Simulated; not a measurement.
# Electroresistance of Pt/BeO/Rh, part 2 of 6

Both polarities of the barrier in Pt/BeO/Rh, relaxed and compared. The lower electrode is Pt fcc(111), the upper one Rh fcc(111); the barrier is BeO wurtzite(0001) (whole bilayers). In the first transport cell, after relaxation, the nearest pair of electrode and barrier is Pt–O at 2.21 Å, along the normal, at the lower face and Rh–Be at 2.49 Å, along the normal, at the upper one. All share a net of side 2.807 Å, which strains the lower electrode by +0.0 %, the upper one by +3.6 % and the barrier by +3.6 %, against typed lattice constants near PBE's. The first steps treat the bulk electrodes alone.

PBE DFT, plane waves, PAW files (the session's first sound run).

So far. Step 2 (The strained electrode, electrode Pt fcc(111)): Little changed from the start: no atom moved by 0.005 Å and no cell edge by 0.1 %.

## Step 4: Relaxation, polarity O face on the lower electrode

System of this step: Pt/BeO/Rh. The cell holds 16 atoms: 4 Pt, 4 O, 4 Be and 4 Rh. Its edges and angles: a = 2.807 Å, b = 2.807 Å, c = 40.803 Å, α = 90.0°, β = 90.0°, γ = 120.0°. Vacuum lies along c.

The starting distances are typed guesses, too rough for a quantity that is exponential in distance. A short slab in vacuum serves: only the barrier and the layers next to it are taken over, and later cells can add or drop layers in the barrier's middle. The dipole correction removes the field that unlike faces would set up across the vacuum.

input.yaml

```yaml
crystal:
  lattice:
    - [2.807, 0.0, 0.0]
    - [-1.4035, 2.4309333084, 0.0]
    - [0.0, 0.0, 40.8032636478]
  atoms:
    - { symbol: Pt, position: [0.0, 0.0, 0.196062748] }
    - { symbol: Pt, position: [0.33333333, 0.66666667, 0.2522396964] }
    - { symbol: Pt, position: [0.66666667, 0.33333333, 0.3084166448] }
    - { symbol: Pt, position: [0.0, 0.0, 0.3645935931] }
    - { symbol: O, position: [0.0, 0.0, 0.4153248292] }
    - { symbol: Be, position: [0.33333333, 0.66666667, 0.4282561488] }
    - { symbol: O, position: [0.33333333, 0.66666667, 0.4678911692] }
    - { symbol: Be, position: [0.0, 0.0, 0.4808224888] }
    - { symbol: O, position: [0.0, 0.0, 0.5204575091] }
    - { symbol: Be, position: [0.33333333, 0.66666667, 0.5333888288] }
    - { symbol: O, position: [0.33333333, 0.66666667, 0.5730238491] }
    - { symbol: Be, position: [0.0, 0.0, 0.5859551687] }
    - { symbol: Rh, position: [0.0, 0.0, 0.6455092284] }
    - { symbol: Rh, position: [0.33333333, 0.66666667, 0.6983185696] }
    - { symbol: Rh, position: [0.66666667, 0.33333333, 0.7511279108] }
    - { symbol: Rh, position: [0.0, 0.0, 0.803937252] }
kpoints:
  mp_grid: { grid: [12, 12, 1] }
scf:
  occupations: { method: fermi_dirac, width: 0.1 }
  max_iter: 150
hamiltonian:
  xc: pbe
efield:
  axis: 3
  dipole_correction: true
relax:
  f_tol: 0.04
  max_steps: 90
output:
  forces: true
```

Command:

```console
$ dft run input.yaml --threads 4 --pin off --max-ram 12288MiB --backend cpu --events-out ev --progress --plain --runs-dir out
```

Numbers of over 12 decimals in the logs are rounded to 6 here.

The log of the run:

```text
[...]
Crystal: 16 atoms, lattice volume = 278.426 Å³
Basis set: ecut = 420 eV, 5489 PW (Γ), exchange–correlation on 40×40×576 points (8 copies of the dense FFT grid, shifted against one another)
Bands: 104, of which v1, the nominal top of the filled ones, is band 86 counted from 1 (85 counted from 0)
Symmetry: 6 space group operations
[...]
k-points: 19 of 144 (time reversal used)
[...]
SCF iter   1: F=—  HF=-78354.440501 eV  |F-HF|=—  |Δ(HF+E_count)|=         —  Δρ=5.85e-2  dr2=8.40e2  ethr=1.77e-3  p=-0.042 e·Å  D=-2.75e-2 V/Å  ΔV_dip=1.12 eV  dr2_dipole=1.05e3  V_vac-E_F(+/−)=5.45/4.32 eV  ⟨swp⟩=7.5  Hψ=8725  notcnv=0  defer=44
efield: sawtooth ramp at fractional position 0.9500 (placed from the atoms, in the widest stretch of the axis that holds none; the zero of the levels goes with the place), width 0.1000; the density the first Hamiltonian is built on has a dipole p = -0.042 e·Å; the dipole correction subtracts the counter field D = -2.75e-2 V/Å, which shifts the + side's vacuum level by +1.12 eV against the − side's; the planar-averaged density in the ramp window peaks in size at 1.7e-4 e/Å³
[...]
SCF iter   2: F=—  HF=-78353.901143 eV  |F-HF|=—  |Δ(HF+E_count)|=   5.39e-1  Δρ=7.00e-2  dr2=7.17e2  ethr=1.77e-3  p=0.040 e·Å  D=2.58e-2 V/Å  ΔV_dip=-1.05 eV  dr2_dipole=9.26e2  V_vac-E_F(+/−)=4.68/5.74 eV  ⟨swp⟩=2.4  Hψ=2523  notcnv=0  defer=93
[...]
SCF iter  11: F=-78352.366473 eV  HF=-78352.366482 eV  |F-HF|=9.06e-6  |Δ(HF+E_count)|=   3.00e-6  Δρ=1.80e-5  dr2=4.58e-6  ethr=2.33e-8  p=0.023 e·Å  D=1.53e-2 V/Å  ΔV_dip=-0.62 eV  dr2_dipole=4.71e-6  V_vac-E_F(+/−)=5.10/5.73 eV  ⟨swp⟩=3.6  Hψ=7824  notcnv=0
SCF 1 converged in 11 iterations: F = -78352.366473 eV  dr2 = 4.58e-6
[...]
relax step   1: F+E_penalty+E_count = -78352.36647309 eV  Δ(F+E_penalty+E_count) = +0.000e0 eV  max|allowed force component| = 1.485e0 eV/Å  Δτ_max = 0.0000 Å  (11 SCF iters, dr2 threshold 4.00e-5 eV, accepted)
[...]
SCF iter   1: F=—  HF=-78352.461310 eV  |F-HF|=—  |Δ(HF+E_count)|=         —  Δρ=7.88e-3  dr2=1.80e0  ethr=1.03e-3  p=0.023 e·Å  D=1.53e-2 V/Å  ΔV_dip=-0.62 eV  dr2_dipole=2.14e0  V_vac-E_F(+/−)=5.11/5.74 eV  ⟨swp⟩=1.1  Hψ=6512  notcnv=0  defer=98
efield: sawtooth ramp at fractional position 0.9500 (handed on by an earlier solve), width 0.1000; the density the first Hamiltonian is built on has a dipole p = 0.023 e·Å; the dipole correction subtracts the counter field D = 1.53e-2 V/Å, which shifts the + side's vacuum level by -0.62 eV against the − side's; the planar-averaged density in the ramp window peaks in size at 6.7e-6 e/Å³
[...]
SCF iter   2: F=—  HF=-78352.446038 eV  |F-HF|=—  |Δ(HF+E_count)|=   1.53e-2  Δρ=3.40e-3  dr2=7.18e-2  ethr=1.03e-3  p=0.021 e·Å  D=1.39e-2 V/Å  ΔV_dip=-0.57 eV  dr2_dipole=5.58e-2  V_vac-E_F(+/−)=5.09/5.66 eV  ⟨swp⟩=2.0  Hψ=2020  notcnv=0  defer=98
[...]
SCF iter   7: F=-78352.435189 eV  HF=-78352.435216 eV  |F-HF|=2.72e-5  |Δ(HF+E_count)|=   3.44e-6  Δρ=3.91e-5  dr2=2.84e-5  ethr=5.81e-8  p=0.025 e·Å  D=1.63e-2 V/Å  ΔV_dip=-0.67 eV  dr2_dipole=2.10e-6  V_vac-E_F(+/−)=5.08/5.74 eV  ⟨swp⟩=3.4  Hψ=7037  notcnv=0
SCF 2 converged in 7 iterations: F = -78352.435189 eV  dr2 = 2.84e-5
[...]
relax step   2: F+E_penalty+E_count = -78352.43518885 eV  Δ(F+E_penalty+E_count) = -6.872e-2 eV  max|allowed force component| = 6.148e-1 eV/Å  Δτ_max = 0.0803 Å  (7 SCF iters, dr2 threshold 1.00e-4 eV, accepted)
[...]
SCF iter   6: F=-78352.479792 eV  HF=-78352.479810 eV  |F-HF|=1.83e-5  |Δ(HF+E_count)|=   2.00e-6  Δρ=5.27e-5  dr2=2.23e-5  ethr=1.37e-8  p=0.024 e·Å  D=1.59e-2 V/Å  ΔV_dip=-0.65 eV  dr2_dipole=1.54e-6  V_vac-E_F(+/−)=5.08/5.73 eV  ⟨swp⟩=5.0  Hψ=7075  notcnv=0
SCF 3 converged in 6 iterations: F = -78352.479792 eV  dr2 = 2.23e-5
relax step   3: F+E_penalty+E_count = -78352.47979151 eV  Δ(F+E_penalty+E_count) = -4.460e-2 eV  max|allowed force component| = 3.088e-1 eV/Å  Δτ_max = 0.0477 Å  (6 SCF iters, dr2 threshold 2.36e-5 eV, accepted)
[...]
relax step   4: F+E_penalty+E_count = -78352.49226418 eV  Δ(F+E_penalty+E_count) = -1.247e-2 eV  max|allowed force component| = 3.113e-1 eV/Å  Δτ_max = 0.0535 Å  (7 SCF iters, dr2 threshold 1.64e-5 eV, accepted)
[...]
relax step   5: F+E_penalty+E_count = -78352.50032467 eV  Δ(F+E_penalty+E_count) = -8.060e-3 eV  max|allowed force component| = 5.084e-2 eV/Å  Δτ_max = 0.0403 Å  (6 SCF iters, dr2 threshold 2.45e-5 eV, accepted)
SCF iter   1: F=—  HF=-78352.500383 eV  |F-HF|=—  |Δ(HF+E_count)|=         —  Δρ=5.53e-4  dr2=5.17e-3  ethr=7.78e-6  p=0.024 e·Å  D=1.57e-2 V/Å  ΔV_dip=-0.64 eV  dr2_dipole=3.53e-4  V_vac-E_F(+/−)=5.08/5.73 eV  ⟨swp⟩=2.2  Hψ=3701  notcnv=0  defer=93
[...]
SCF iter   7: F=-78352.500593 eV  HF=-78352.500593 eV  |F-HF|=2.20e-8  |Δ(HF+E_count)|=   1.57e-7  Δρ=2.73e-6  dr2=8.93e-8  ethr=5.81e-11  p=0.024 e·Å  D=1.57e-2 V/Å  ΔV_dip=-0.64 eV  dr2_dipole=3.96e-9  V_vac-E_F(+/−)=5.08/5.73 eV  ⟨swp⟩=3.7  Hψ=7990  notcnv=0
SCF 6 converged in 7 iterations: F = -78352.500593 eV  dr2 = 8.93e-8
relax step   6: F+E_penalty+E_count = -78352.50059340 eV  Δ(F+E_penalty+E_count) = -2.687e-4 eV  max|allowed force component| = 3.167e-2 eV/Å  Δτ_max = 0.0071 Å  (7 SCF iters, accepted)
SCF converged after 7 iterations
Free energy (F): -78352.500593 eV
[...]
Internal energy: -78352.020805 eV  (E = F + TS)
E sigma→0 (E₀):  -78352.260699 eV
Entropy (-TS):   -0.479789 eV (-29.987 meV/atom)
Fermi energy:    9.145910 eV
Dipole field:    D = 0.015667 V/Å  (p = 0.024106 e·Å, saw-weighted, corrected)
Work function:   Φ+ = 5.0853 eV   Φ− = 5.7246 eV
Levels:          The Fermi level and band energies are counted from a zero that moves with the ramp; work functions are not
[...]
--- Forces (eV/Å), atoms counted from 1 ---
  atom   1  Pt     0.00000000     0.00000000     0.00004398
  atom   2  Pt     0.00000000     0.00000000    -0.00028347
  atom   3  Pt    -0.00000000    -0.00000000    -0.00117561
  atom   4  Pt    -0.00000000    -0.00000000     0.00709988
  atom   5  O      0.00000000     0.00000000    -0.01450622
  atom   6  Be     0.00000000     0.00000000    -0.01576835
  atom   7  O      0.00000000    -0.00000000     0.03167124
  atom   8  Be     0.00000000    -0.00000000    -0.00507757
  atom   9  O      0.00000000     0.00000000     0.00842229
  atom  10  Be     0.00000000     0.00000000     0.00132948
  atom  11  O      0.00000000    -0.00000000    -0.01914894
  atom  12  Be     0.00000000    -0.00000000     0.00437139
  atom  13  Rh     0.00000000    -0.00000000     0.00088258
  atom  14  Rh     0.00000000     0.00000000     0.00388926
  atom  15  Rh     0.00000000    -0.00000000     0.00034804
  atom  16  Rh     0.00000000     0.00000000    -0.00214717
  max |Σ_I F_I| component: 4.92e-5 eV/Å
--- Relaxed structure (6 steps of the walk, 6 accepted, 0 SCFs on fresh bases) ---
  F+E_penalty+E_count = -78352.50059340 eV   max|allowed force component| = 3.167e-2 eV/Å
  atoms:
    - { symbol: Pt, position: [2.4859471804531297e-17, -6.013708053499516e-17, 0.193371] }
    - { symbol: Pt, position: [0.333333, 0.666667, 0.250110] }
    - { symbol: Pt, position: [0.666667, 0.333333, 0.305860] }
    - { symbol: Pt, position: [2.5164017379813666e-17, -6.013708053499516e-17, 0.362185] }
    - { symbol: O, position: [2.8875903177351834e-17, -6.013708053499516e-17, 0.416366] }
    - { symbol: Be, position: [0.333333, 0.666667, 0.426856] }
    - { symbol: O, position: [0.333333, 0.666667, 0.468549] }
    - { symbol: Be, position: [2.7158656455745656e-17, -6.013708053499516e-17, 0.480268] }
    - { symbol: O, position: [2.909811946708384e-17, -6.013708053499516e-17, 0.521705] }
    - { symbol: Be, position: [0.333333, 0.666667, 0.533433] }
    - { symbol: O, position: [0.333333, 0.666667, 0.575033] }
    - { symbol: Be, position: [2.836286325281497e-17, -6.013708053499516e-17, 0.586520] }
    - { symbol: Rh, position: [2.984948654807519e-17, -6.013708053499516e-17, 0.647455] }
    - { symbol: Rh, position: [0.333333, 0.666667, 0.700159] }
    - { symbol: Rh, position: [0.666667, 0.333333, 0.752772] }
    - { symbol: Rh, position: [2.8558799333013325e-17, -6.013708053499516e-17, 0.804684] }
```

Wall time 93 s (4 threads of Intel Xeon Platinum 8259CL at 2.50GHz (Skylake/Cascade Lake), shared host); peak memory 1.2 GiB; 5.8 min of CPU time.

This run has no spin polarisation, although Rh can carry a moment.

The steps of the relaxation:

```csv
step,energy less that of the first step (eV),largest force component (eV/Å)
1,0.0000,1.4846
2,-0.0687,0.6148
3,-0.1133,0.3088
4,-0.1258,0.3113
5,-0.1339,0.0508
6,-0.1341,0.0317
```

Forces are held to the 6 operations that the run works with; a distortion that breaks them can't arise in this run.

The atoms that moved most (Å):

```csv
atom,dx,dy,dz,length
Pt1,0.000,0.000,-0.110,0.110
Pt3,0.000,0.000,-0.104,0.104
Pt4,0.000,0.000,-0.098,0.098
Pt2,0.000,0.000,-0.087,0.087
O11,0.000,0.000,0.082,0.082
Rh13,0.000,0.000,0.079,0.079
Rh14,0.000,0.000,0.075,0.075
Rh15,0.000,0.000,0.067,0.067
```

This step gave:

| Property | Result |
| --- | --- |
| free energy | -78352.5006 eV |
| Fermi energy | 9.146 eV |
| work function, upper face | 5.085 eV |
| work function, lower face | 5.725 eV |
| dipole moment | 0.02411 e·Å |
| dipole field | 0.01567 V/Å |

The largest force component on a free atom ends at 0.032 eV/Å. The work functions of the outer faces are 5.72 and 5.09 eV.

[end of part 2 of 6]

[Logs are printed without paths, hosts, clocks, repeated set-up lines and the standing remarks that a program may print on its own settings, such as how far it seeks lower states.]

[Hosts, paths, dates, database ids (printed as entryN), source tags and the programs' standing remarks are cut or masked in the printed files.]
